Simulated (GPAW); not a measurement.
# Core-hole calculation of the Cu K edge in CuSe2 (Pnnm)

Aim: the near-edge shape at the Cu K edge of CuSe2 (Pnnm), and what the core hole does to it.

Main program and level: GPAW 26.7.0; X-ray absorption from dipole matrix elements to empty bands, plane-wave PAW LDA.

## (1) Starting point

Symmetry: Pnnm, No. 58, orthorhombic system. The conventional cell has a = 5.025 Å, b = 6.194 Å, c = 3.745 Å, α = 90.00°, β = 90.00°, γ = 90.00°. Nearest to Se lie 1 Se at 2.33 Å and 3 Cu at 2.56 Å. Cu has 6 Se at 2.56 Å nearest. Farther neighbours and most contacts between anions are not listed.

Coordinates:

```cif
data_structure
_symmetry_space_group_name_H-M 'Pnnm'
_symmetry_Int_Tables_number 58
_cell_length_a 5.0252
_cell_length_b 6.1941
_cell_length_c 3.7447
_cell_angle_alpha 90.000
_cell_angle_beta 90.000
_cell_angle_gamma 90.000
_cell_volume 116.56
loop_
_atom_site_label
_atom_site_type_symbol
_atom_site_symmetry_multiplicity
_atom_site_Wyckoff_symbol
_atom_site_fract_x
_atom_site_fract_y
_atom_site_fract_z
_atom_site_occupancy
Se1 Se 4 g 0.68350 0.11510 0.50000 1
Cu1 Cu 2 a 0.50000 0.50000 0.50000 1
```

## (2) Ground state of the crystal

A plain self-consistent run shows whether there is a gap, which decides the set-up of the core-hole run.

File scf.py:

```python
import numpy as np
from ase import Atoms
from ase.parallel import parprint, paropen
from gpaw import GPAW, PW, FermiDirac, Mixer, MixerDif, setup_paths
from gpaw.test import gen
setup_paths.insert(0, '.')
gen('Cu', name='nch1s', xcname='LDA', corehole=(1, 0, 0), write_xml=True)
from gpaw.mpi import world
world.barrier()

atoms = Atoms('Se4Cu2',
    cell=[[5.0252, 0, 0],
     [0, 6.1941, 0],
     [0, 0, 3.7447]],
    scaled_positions=[[0.6835, 0.1151, 0.5],
     [0.3165, 0.8849, 0.5],
     [0.1835, 0.3849, 0],
     [0.8165, 0.6151, 0],
     [0.5, 0.5, 0.5],
     [0, 0, 0]],
    pbc=True)
atoms.calc = calc = GPAW(legacy_gpaw=True, mode=PW(430), xc='LDA', setups={4: 'nch1s'},
    kpts={'size': (5, 4, 7), 'gamma': True}, occupations=FermiDirac(0.05),
    charge=0, mixer=Mixer(0.1, 5, 50), maxiter=150,
    convergence={'density': 0.0001}, txt='scf.txt')
energy = atoms.get_potential_energy() + calc.get_reference_energy()
ef = calc.get_fermi_level()
out = dict(energy=energy, fermi=ef, forces=atoms.get_forces().tolist())
parprint(f'all-electron energy {energy:.4f} eV, Fermi level {ef:.4f} eV')
ev = np.array([[calc.get_eigenvalues(k, s) for k in range(len(calc.get_ibz_k_points()))] for s in range(calc.get_number_of_spins())])
out['homo'], out['lumo'], out['counts'] = ev[ev < ef].max(), ev[ev > ef].min(), sorted(set((ev < ef).sum((0, 2)).tolist()))
out['filled'] = (ev[:, 0] < ef).sum(1).tolist()
import json
with paropen('out.json', 'w') as f:
    json.dump(out, f)
```

Command:

```console
$ OMP_NUM_THREADS=1 mpirun -n 4 gpaw python scf.py
```

Numbers of over 12 decimals in the logs are rounded to 6 here.

What it wrote:

```text
Input parameters:
  convergence: {density: 0.0001}
  kpts: {gamma: True,
         size: (5, 4, 7)}
  maxiter: 150
  mixer: {backend: pulay,
          beta: 0.1,
          method: separate,
          nmaxold: 5,
          weight: 50}
  mode: {ecut: 430.0,
         name: pw}
  occupations: {fixmagmom: False,
                name: fermi-dirac,
                width: 0.05}
  setups: {4: nch1s}

Initialize ...

[... PAW data sets ...]

Reference energy: -353970.888662  # eV

Spin-paired calculation

[... convergence settings ...]
Symmetries present (total): 4
  [... symmetry matrices ...]

140 k-points: 5 x 4 x 7 Monkhorst-Pack grid + [0.000000,1/8,0.000000]
44 k-points in the irreducible part of the Brillouin zone
       k-points in crystal coordinates                weights
   0:     0.00000000    0.00000000    0.00000000          1/140
   1:     0.00000000    0.00000000    0.14285714          2/140
   2:     0.00000000    0.00000000    0.28571429          2/140
   3:     0.00000000    0.00000000    0.42857143          2/140
   4:     0.00000000    0.25000000    0.00000000          2/140
   5:     0.00000000    0.25000000    0.14285714          4/140
   6:     0.00000000    0.25000000    0.28571429          4/140
   7:     0.00000000    0.25000000    0.42857143          4/140
   8:     0.00000000    0.50000000    0.00000000          1/140
   9:     0.00000000    0.50000000    0.14285714          2/140
          ...
  43:     0.40000000    0.50000000    0.42857143          4/140

Wave functions: Plane wave expansion
  Cutoff energy: 430.000 eV
  Number of coefficients (min, max): 2328, 2393
  Pulay-stress correction: 0.000000 eV/Ang^3 (de/decut=0.000000)
  Using FFTW library
  Wavefunction extrapolation:
    Improved wavefunction reuse through dual PAW basis

Occupation numbers: Fermi-Dirac:
  width: 0.0500  # eV

Eigensolver
   Davidson(niter=2)

Densities:
  Coarse grid: 25*30*18 grid
  Fine grid: 50*60*36 grid
  Total Charge: 0.000000

Density mixing:
  Method: separate
  Backend: pulay
  Linear mixing parameter: 0.1
  old densities: 5
  Width of damping distribution: 1.1
  Damping of long wavelength oscillations: 50

[... Hamiltonian set-up ...]
Number of atoms: 6
Number of atomic orbitals: 34
Number of bands in calculation: 32
Number of valence electrons: 46
Bands to converge: occupied

... initialized

Initializing position-dependent things.

Density initialized from atomic densities
Creating initial wave functions:
  32 bands from LCAO basis set

Positions:
   0 Se     3.434724    0.712941    1.872350    ( 0.0000,  0.0000,  0.0000)
   1 Se     1.590476    5.481159    1.872350    ( 0.0000,  0.0000,  0.0000)
   2 Se     0.922124    2.384109    0.000000    ( 0.0000,  0.0000,  0.0000)
   3 Se     4.103076    3.809991    0.000000    ( 0.0000,  0.0000,  0.0000)
   4 Cu     2.512600    3.097050    1.872350    ( 0.0000,  0.0000,  0.0000)
   5 Cu     0.000000    0.000000    0.000000    ( 0.0000,  0.0000,  0.0000)

Unit cell:
           periodic     x           y           z      points  spacing
  1. axis:    yes    5.025200    0.000000    0.000000    25     0.2010
  2. axis:    yes    0.000000    6.194100    0.000000    30     0.2065
  3. axis:    yes    0.000000    0.000000    3.744700    18     0.2080

  Lengths:   5.025200   6.194100   3.744700
  Angles:   90.000000  90.000000  90.000000

Effective grid spacing dv^(1/3) = 0.2052

iter:   1   -28.502586
iter:   2   -26.733096   -1.31  -1.24
iter:   3   -26.477721   -1.43  -1.35
iter:   4   -26.383576   -2.65  -1.46
iter:   5   -26.357716   -2.65  -1.73
iter:   6   -26.353085   -2.98  -2.35
iter:   7   -26.349609c  -3.82  -2.76
iter:   8   -26.349502c  -4.50  -3.00
iter:   9   -26.349650c  -4.49  -3.08
iter:  10   -26.349437c  -5.07  -3.48
iter:  11   -26.349426c  -5.56  -3.98
iter:  12   -26.349426c  -6.99  -4.01c
iter:  13   -26.349428c  -6.56  -4.01c
iter:  14   -26.349427c  -8.21c -4.09c

Converged after 14 iterations.

Dipole moment: (0.000000, 0.000000, 0.000000) |e|*Ang

Energy contributions relative to reference atoms: (reference = -353970.888662)

Kinetic:         +2.720261
Potential:       -6.493817
External:        +0.000000
XC:             -22.600818
Entropy (-ST):   -0.022821
Local:           +0.036358
SIC:             +0.000000
--------------------------
Free energy:    -26.360838
Extrapolated:   -26.349427

Showing only first 2 kpts
 Kpt  Band  Eigenvalues  Occupancy
  0    21      7.33197    0.00000
  0    22      7.35097    0.00000
  0    23      7.65657    0.00000
  0    24      8.31483    0.00000

  1    21      6.77922    0.00655
  1    22      6.83997    0.00195
  1    23      7.16068    0.00000
  1    24      8.32282    0.00000

Fermi level: 6.49327

No gap
No difference between direct/indirect transitions

Forces in eV/Ang:
  0 Se    0.32570    0.12281    0.00000
  1 Se   -0.32570   -0.12281    0.00000
  2 Se    0.32579   -0.12286    0.00000
  3 Se   -0.32579    0.12286    0.00000
  4 Cu    0.00000    0.00000    0.00000
  5 Cu    0.00000    0.00000    0.00000
Scalar-relativistic atomic LDA calculation for Cu (Copper, Z=29)
Core hole in 1s state (1s occupation: 2.0)
600 radial gridpoints.
|------------------------------------------------|
|------------------------------------------------|
[... the atom generator's iteration count ...]

Energy contributions:
-------------------------
Kinetic:    +1675.285700
XC:           -64.895881
Potential:  -3262.312180
-------------------------
Total:      -1651.922361

state      eigenvalue         ekin         rmax
-----------------------------------------------
1s^2.0 :  -324.467727   418.664247        0.034
2s^2.0 :   -38.956231    78.634526        0.197
2p^6.0 :   -33.679353    76.825479        0.158
3s^2.0 :    -4.193271    17.288793        0.614
3p^6.0 :    -2.647366    15.189343        0.619
3d^10.0:    -0.195673     9.285239        0.600
4s^1.0 :    -0.178486     1.169252        2.257
4p^0.0 :    -0.028757     0.396770        3.504
-----------------------------------------------
(units: Bohr and Hartree)

Generating PAW setup
Kinetic energy of the core from tauc = 1596.294566
Cutoffs:
rc(s)=2.200
rc(p)=2.200
rc(d)=2.000
rc(vbar)=1.800
rc(comp)=2.000
rc(nct)=2.200

Kinetic energy of the core states: 1581.264061
Charge: 0.0
Core electrons: 18.0
Valence electrons: 11.0
Pseudo-core charge: 0.387458
Shape function alpha=2.500
Pseudo-electron charge 4.216968
state    eigenvalue         norm
--------------------------------
4s(1) :    -0.178486     1.057125
*s    :     0.821514
4p(0) :    -0.028757     1.001617
*p    :     0.971243
3d(10):    -0.195673     0.277238
*d    :     0.804327
--------------------------------

Diagonalizing with gridspacing h=0.050

state   all-electron     PAW
-------------------------------
4s:      -0.178486    -0.178572
4p:      -0.028757    -0.028678
3d:      -0.195673    -0.196155
*f:                    0.071609
-------------------------------
all-electron energy -353997.2381 eV, Fermi level 6.4933 eV
```

Elapsed: 15 s, on 4 MPI ranks of Arm Neoverse V2, shared host; peak memory 0.21 GiB.

The mesh shows no gap, so the system is treated as a metal and the core electron is put at the Fermi level (neutral cell).

## (3) Spectrum without a core hole, Cu atom 5

This cheap baseline ignores the attraction of the hole: it shows the absorber's empty states as they are in the ground state. The data set with a hole of occupation 0 only carries the core orbital.

The absorber has 6 Se at 2.56 Å (octahedral, site symmetry 2/m).

File xas.py:

```python
import numpy as np
from ase import Atoms
from ase.parallel import parprint, paropen
from gpaw import GPAW, PW, FermiDirac, Mixer, MixerDif, setup_paths
from gpaw.test import gen
setup_paths.insert(0, '.')
gen('Cu', name='nch1s', xcname='LDA', corehole=(1, 0, 0), write_xml=True)
from gpaw.mpi import world
world.barrier()

atoms = Atoms('Se4Cu2',
    cell=[[5.0252, 0, 0],
     [0, 6.1941, 0],
     [0, 0, 3.7447]],
    scaled_positions=[[0.6835, 0.1151, 0.5],
     [0.3165, 0.8849, 0.5],
     [0.1835, 0.3849, 0],
     [0.8165, 0.6151, 0],
     [0.5, 0.5, 0.5],
     [0, 0, 0]],
    pbc=True)
atoms.calc = calc = GPAW(legacy_gpaw=True, mode=PW(430), xc='LDA', setups={4: 'nch1s'},
    kpts={'size': (7, 6, 9), 'gamma': True}, occupations=FermiDirac(0.1),
    charge=0, mixer=Mixer(0.1, 5, 50), maxiter=150,
    convergence={'density': 0.0001}, txt='scf.txt')
energy = atoms.get_potential_energy() + calc.get_reference_energy()
ef = calc.get_fermi_level()
out = dict(energy=energy, fermi=ef, forces=atoms.get_forces().tolist())
parprint(f'all-electron energy {energy:.4f} eV, Fermi level {ef:.4f} eV')
ev = np.array([[calc.get_eigenvalues(k, s) for k in range(len(calc.get_ibz_k_points()))] for s in range(calc.get_number_of_spins())])
out['homo'], out['lumo'], out['counts'] = ev[ev < ef].max(), ev[ev > ef].min(), sorted(set((ev < ef).sum((0, 2)).tolist()))
out['filled'] = (ev[:, 0] < ef).sum(1).tolist()

from ase.units import Ha
from gpaw.xas import dipole_matrix_elements
nb = int(calc.get_number_of_electrons() / 2) + 72
top, nb = nb, nb + 8 + nb // 12
nscf = calc.fixed_density(kpts={'size': (5, 4, 7), 'gamma': True}, nbands=nb,
    convergence={'bands': top, 'eigenstates': 1e-5}, maxiter=60, txt='nscf.txt')
cell = atoms.cell.array
ops = [cell.T @ U.T @ np.linalg.inv(cell.T) for U in nscf.wfs.kd.symmetry.op_scc]
E = np.arange(-25, 34, 0.1)
fwhm = np.interp(E, [4, 25], [1.55, 3.5])
Y, X, zero, highest = 0, 0, 1e9, 1e9
for spin in range(nscf.get_number_of_spins()):
    wfs = nscf.wfs
    A = dipole_matrix_elements(wfs.setups[4])
    eps = np.zeros((wfs.kd.nibzkpts, nb))
    d = np.zeros((3, A.shape[1], wfs.kd.nibzkpts, nb), complex)
    for kpt in wfs.kpt_u:
        if kpt.s == spin and 4 in kpt.P_ani:
            eps[kpt.k] = kpt.eps_n * Ha
            d[:, :, kpt.k] = (kpt.weight * wfs.nspins / 2) ** 0.5 * np.inner(A, kpt.P_ani[4])
    world.sum(eps)
    world.sum(d)
    T = np.einsum('amkn,bmkn->abkn', d, d.conj()).real
    T = sum(np.einsum('ai,ijkn,bj->abkn', R, T, R) for R in ops) / len(ops)
    empty = eps > ef
    zero, highest = min(zero, eps[empty].min()), min(highest, eps[:, top - 1].min())
    lines = [(eps, T, empty)] if spin == 0 else lines + [(eps, T, empty)]
for eps, T, empty in lines:
    f = np.einsum('aakn->akn', T).reshape(3, -1)
    x = eps.ravel() - zero
    w = np.interp(x, E, fwhm) / 2.35482
    g = np.exp(-0.5 * ((E[:, None] - x) / w) ** 2) / (w * (2 * np.pi) ** 0.5)
    Y = Y + (f * empty.ravel()) @ g.T
    X = X + (f * ~empty.ravel()) @ g.T
out.update(E=E.round(2).tolist(), xas=Y.tolist(), xes=X.tolist(), zero=zero, valid=highest - zero, nk=len(eps), nb=nb)
for i in range(0, len(E), 10):
    parprint(f'{E[i]:7.2f}', *(f'{v:10.3e}' for v in Y[:, i]))
import json
with paropen('out.json', 'w') as f:
    json.dump(out, f)
```

Command:

```console
$ OMP_NUM_THREADS=1 mpirun -n 4 gpaw python xas.py
```

What it wrote:

```text
Input parameters:
  convergence: {density: 0.0001}
  kpts: {gamma: True,
         size: (7, 6, 9)}
  maxiter: 150
  mixer: {backend: pulay,
          beta: 0.1,
          method: separate,
          nmaxold: 5,
          weight: 50}
  mode: {ecut: 430.0,
         name: pw}
  occupations: {fixmagmom: False,
                name: fermi-dirac,
                width: 0.1}
  setups: {4: nch1s}

Initialize ...

[...]
*d    :     0.804327
--------------------------------

Diagonalizing with gridspacing h=0.050

state   all-electron     PAW
-------------------------------
4s:      -0.178486    -0.178572
4p:      -0.028757    -0.028678
3d:      -0.195673    -0.196155
*f:                    0.071609
-------------------------------
all-electron energy -353997.2481 eV, Fermi level 6.5201 eV
[...]
32.00  1.693e-07  1.706e-07  1.612e-07
  33.00  1.614e-07  1.648e-07  1.628e-07
[key lines of the parts left out:]
Converged after 13 iterations.
Dipole moment: (0.000000, 0.000000, 0.000000) |e|*Ang
Free energy:    -26.405333
Fermi level: 6.52007
```

Elapsed: 69 s, on 4 MPI ranks; peak memory 0.36 GiB.

The Cu K spectrum, Cu atom 5, no core hole (energy from the lowest empty level; intensity scaled to a mean of 1 over the first 20 eV; polarised curves are means over the symmetry-equivalent atoms):

| E (eV) | isotropic | ε ∥ x | ε ∥ y | ε ∥ z |
| --- | --- | --- | --- | --- |
| -2.0 | 0.00 | 0.00 | 0.00 | 0.00 |
| -1.5 | 0.00 | 0.00 | 0.00 | 0.00 |
| -1.0 | 0.01 | 0.01 | 0.01 | 0.01 |
| -0.5 | 0.03 | 0.02 | 0.03 | 0.04 |
| 0.0 | 0.06 | 0.05 | 0.07 | 0.08 |
| 0.5 | 0.09 | 0.07 | 0.08 | 0.10 |
| 1.0 | 0.10 | 0.11 | 0.09 | 0.11 |
| 1.5 | 0.12 | 0.14 | 0.10 | 0.13 |
| 2.0 | 0.12 | 0.13 | 0.09 | 0.12 |
| 2.5 | 0.08 | 0.09 | 0.07 | 0.09 |
| 3.0 | 0.06 | 0.06 | 0.05 | 0.08 |
| 3.5 | 0.10 | 0.10 | 0.09 | 0.11 |
| 4.0 | 0.19 | 0.20 | 0.21 | 0.17 |
| 4.5 | 0.36 | 0.39 | 0.42 | 0.26 |
| 5.0 | 0.61 | 0.67 | 0.72 | 0.43 |
| 5.5 | 0.94 | 1.01 | 1.03 | 0.78 |
| 6.0 | 1.32 | 1.33 | 1.30 | 1.32 |
| 6.5 | 1.67 | 1.59 | 1.50 | 1.93 |
| 7.0 | 1.91 | 1.78 | 1.63 | 2.31 |
| 7.5 | 1.93 | 1.88 | 1.65 | 2.25 |
| 8.0 | 1.77 | 1.83 | 1.63 | 1.85 |
| 8.5 | 1.55 | 1.66 | 1.60 | 1.39 |
| 9.0 | 1.37 | 1.47 | 1.56 | 1.08 |
| 9.5 | 1.28 | 1.34 | 1.52 | 0.96 |
| 10.0 | 1.25 | 1.30 | 1.49 | 0.96 |
| 10.5 | 1.27 | 1.31 | 1.46 | 1.04 |
| 11.0 | 1.31 | 1.31 | 1.44 | 1.16 |
| 11.5 | 1.34 | 1.30 | 1.41 | 1.31 |
| 12.0 | 1.36 | 1.31 | 1.35 | 1.42 |
| 12.5 | 1.37 | 1.32 | 1.29 | 1.49 |
| 13.0 | 1.36 | 1.33 | 1.24 | 1.52 |
| 13.5 | 1.34 | 1.30 | 1.22 | 1.49 |
| 14.0 | 1.29 | 1.25 | 1.20 | 1.44 |
| 14.5 | 1.23 | 1.18 | 1.17 | 1.35 |
| 15.0 | 1.17 | 1.13 | 1.15 | 1.24 |
| 15.5 | 1.13 | 1.10 | 1.14 | 1.14 |
| 16.0 | 1.10 | 1.10 | 1.14 | 1.05 |
| 16.5 | 1.08 | 1.09 | 1.14 | 1.00 |
| 17.0 | 1.06 | 1.06 | 1.13 | 0.98 |
| 17.5 | 1.03 | 1.02 | 1.09 | 0.99 |
| 18.0 | 1.01 | 0.98 | 1.04 | 1.02 |
| 18.5 | 1.00 | 0.95 | 0.99 | 1.06 |
| 19.0 | 1.00 | 0.95 | 0.95 | 1.10 |
| 19.5 | 1.01 | 0.97 | 0.94 | 1.12 |
| 20.0 | 1.03 | 1.01 | 0.95 | 1.12 |
| 20.5 | 1.05 | 1.04 | 0.99 | 1.11 |
| 21.0 | 1.07 | 1.08 | 1.03 | 1.10 |
| 21.5 | 1.08 | 1.10 | 1.07 | 1.08 |
| 22.0 | 1.09 | 1.11 | 1.09 | 1.07 |
| 22.5 | 1.10 | 1.12 | 1.10 | 1.07 |
| 23.0 | 1.09 | 1.12 | 1.09 | 1.07 |
| 23.5 | 1.09 | 1.12 | 1.07 | 1.07 |
| 24.0 | 1.08 | 1.11 | 1.06 | 1.06 |
| 24.5 | 1.07 | 1.10 | 1.06 | 1.06 |
| 25.0 | 1.07 | 1.08 | 1.06 | 1.06 |
| 25.5 | 1.07 | 1.07 | 1.09 | 1.06 |
| 26.0 | 1.08 | 1.07 | 1.12 | 1.06 |
| 26.5 | 1.10 | 1.07 | 1.14 | 1.07 |
| 27.0 | 1.11 | 1.08 | 1.17 | 1.08 |
| 27.5 | 1.12 | 1.09 | 1.17 | 1.09 |
| 28.0 | 1.12 | 1.11 | 1.16 | 1.10 |
| 28.5 | 1.12 | 1.12 | 1.14 | 1.09 |
| 29.0 | 1.11 | 1.12 | 1.12 | 1.08 |
| 29.5 | 1.09 | 1.12 | 1.09 | 1.05 |
| 30.0 | 1.07 | 1.11 | 1.07 | 1.02 |
| 30.5 | 1.05 | 1.09 | 1.05 | 1.00 |
| 31.0 | 1.03 | 1.07 | 1.04 | 0.98 |
| 31.5 | 1.01 | 1.04 | 1.03 | 0.96 |

Main maxima below 30 eV (height): 1.6 eV (0.12), 7.2 eV (1.94), 12.6 eV (1.37) and 28.0 eV (1.12). A K edge sees empty p states on the absorber.

The same matrix elements for filled bands give the Cu K emission of Cu atom 5 (ground-state approximation; energy from the lowest empty level, largest value 1):

| E (eV) | emission |
| --- | --- |
| -24.00 | 0.00 |
| -23.25 | 0.00 |
| -22.50 | 0.00 |
| -21.75 | 0.00 |
| -21.00 | 0.00 |
| -20.25 | 0.00 |
| -19.50 | 0.00 |
| -18.75 | 0.00 |
| -18.00 | 0.00 |
| -17.25 | 0.00 |
| -16.50 | 0.01 |
| -15.75 | 0.03 |
| -15.00 | 0.07 |
| -14.25 | 0.05 |
| -13.50 | 0.03 |
| -12.75 | 0.10 |
| -12.00 | 0.14 |
| -11.25 | 0.06 |
| -10.50 | 0.01 |
| -9.75 | 0.00 |
| -9.00 | 0.00 |
| -8.25 | 0.00 |
| -7.50 | 0.03 |
| -6.75 | 0.15 |
| -6.00 | 0.32 |
| -5.25 | 0.42 |
| -4.50 | 0.59 |
| -3.75 | 0.85 |
| -3.00 | 1.00 |
| -2.25 | 0.90 |
| -1.50 | 0.70 |
| -0.75 | 0.52 |
| 0.00 | 0.28 |
| 0.75 | 0.07 |
| 1.50 | 0.01 |
| 2.25 | 0.00 |
| 3.00 | 0.00 |

Emission maxima: -12.2 eV (0.15) and -3.0 eV (1.00).

## (4) Reference energy of the supercell

The photon energy needs a difference of total energies, so the cell and mesh of the coming hole run are first run without a hole.

Changes to scf.py since step 2:

```diff
@@ -10,15 +10,33 @@
 
-atoms = Atoms('Se4Cu2',
-    cell=[[5.0252, 0, 0],
-     [0, 6.1941, 0],
-     [0, 0, 3.7447]],
-    scaled_positions=[[0.6835, 0.1151, 0.5],
-     [0.3165, 0.8849, 0.5],
-     [0.1835, 0.3849, 0],
-     [0.8165, 0.6151, 0],
-     [0.5, 0.5, 0.5],
-     [0, 0, 0]],
+atoms = Atoms('Se16Cu8',
+    cell=[[-5.0252, 6.1941, 0],
+     [-5.0252, -6.1941, 0],
+     [5.0252, 0, 7.4894]],
+    scaled_positions=[[0.8408, 0.7257, 0.25],
+     [0.3408, 0.2257, 0.25],
+     [0.0908, 0.9757, 0.75],
+     [0.5908, 0.4757, 0.75],
+     [0.4092, 0.5243, 0.25],
+     [0.9092, 0.0243, 0.25],
+     [0.6592, 0.7743, 0.75],
+     [0.1592, 0.2743, 0.75],
+     [0.1007, 0.7158, 0],
+     [0.6007, 0.2158, 0],
+     [0.3507, 0.9658, 0.5],
+     [0.8507, 0.4658, 0.5],
+     [0.8993, 0.2842, 0],
+     [0.3993, 0.7842, 0],
+     [0.1493, 0.5342, 0.5],
+     [0.6493, 0.0342, 0.5],
+     [0.125, 0.625, 0.25],
+     [0.625, 0.125, 0.25],
+     [0.375, 0.875, 0.75],
+     [0.875, 0.375, 0.75],
+     [0, 0, 0],
+     [0.5, 0.5, 0],
+     [0.25, 0.25, 0.5],
+     [0.75, 0.75, 0.5]],
     pbc=True)
-atoms.calc = calc = GPAW(legacy_gpaw=True, mode=PW(430), xc='LDA', setups={4: 'nch1s'},
-    kpts={'size': (5, 4, 7), 'gamma': True}, occupations=FermiDirac(0.05),
+atoms.calc = calc = GPAW(legacy_gpaw=True, mode=PW(430), xc='LDA', setups={16: 'nch1s'},
+    kpts={'size': (4, 4, 4), 'gamma': True}, occupations=FermiDirac(0.1),
     charge=0, mixer=Mixer(0.1, 5, 50), maxiter=150,
```

Command:

```console
$ OMP_NUM_THREADS=1 mpirun -n 4 gpaw python scf.py
```

What it wrote:

```text
Input parameters:
  convergence: {density: 0.0001}
  kpts: {gamma: True,
         size: (4, 4, 4)}
  maxiter: 150
  mixer: {backend: pulay,
          beta: 0.1,
          method: separate,
          nmaxold: 5,
          weight: 50}
  mode: {ecut: 430.0,
         name: pw}
  occupations: {fixmagmom: False,
                name: fermi-dirac,
                width: 0.1}
  setups: {16: nch1s}

Initialize ...

[...]
<dir> UserWarning: Initial realspace grid (40,40,45) inconsistent with symmetries.
  warnings.warn(
<dir> UserWarning: Using symmetrized grid: (45,45,45).

  warnings.warn('Using symmetrized grid: ({},{},{}).\n'.format(*N_c))
<dir> UserWarning: Initial realspace grid (40,40,45) inconsistent with symmetries.
  warnings.warn(
<dir> UserWarning: Using symmetrized grid: (45,45,45).

  warnings.warn('Using symmetrized grid: ({},{},{}).\n'.format(*N_c))
all-electron energy -1415989.0094 eV, Fermi level 6.5012 eV
[key lines of the parts left out:]
Converged after 16 iterations.
Dipole moment: (-0.000000, 0.000000, 0.000000) |e|*Ang
Free energy:   -105.633972
Fermi level: 6.50120
```

Run time: 4.1 min. Hardware: 4 MPI ranks; peak memory 0.58 GiB.

Reference energy: -1415989.009 eV with the cores included.

(Part 1 of 3 ends here.)

[Banner, clock and machine lines of the logs are left out without a mark of their own.]

[Logs are printed without paths, hosts, clocks, repeated set-up lines and the standing remarks that a program may print on its own settings, such as how far it seeks lower states.]

[Hosts, paths, dates, database ids (printed as entryN), source tags and the programs' standing remarks are cut or masked in the printed files.]

[Lists of maxima count a maximum above −3 eV only where it reaches 4 % of the highest in the window and stands out from its surroundings by 2 % of it (1.5 % where it reaches 55 %); shoulders and weaker maxima are passed over, and of the rest the first, up to two pre-edge ones and the few strongest are named.]
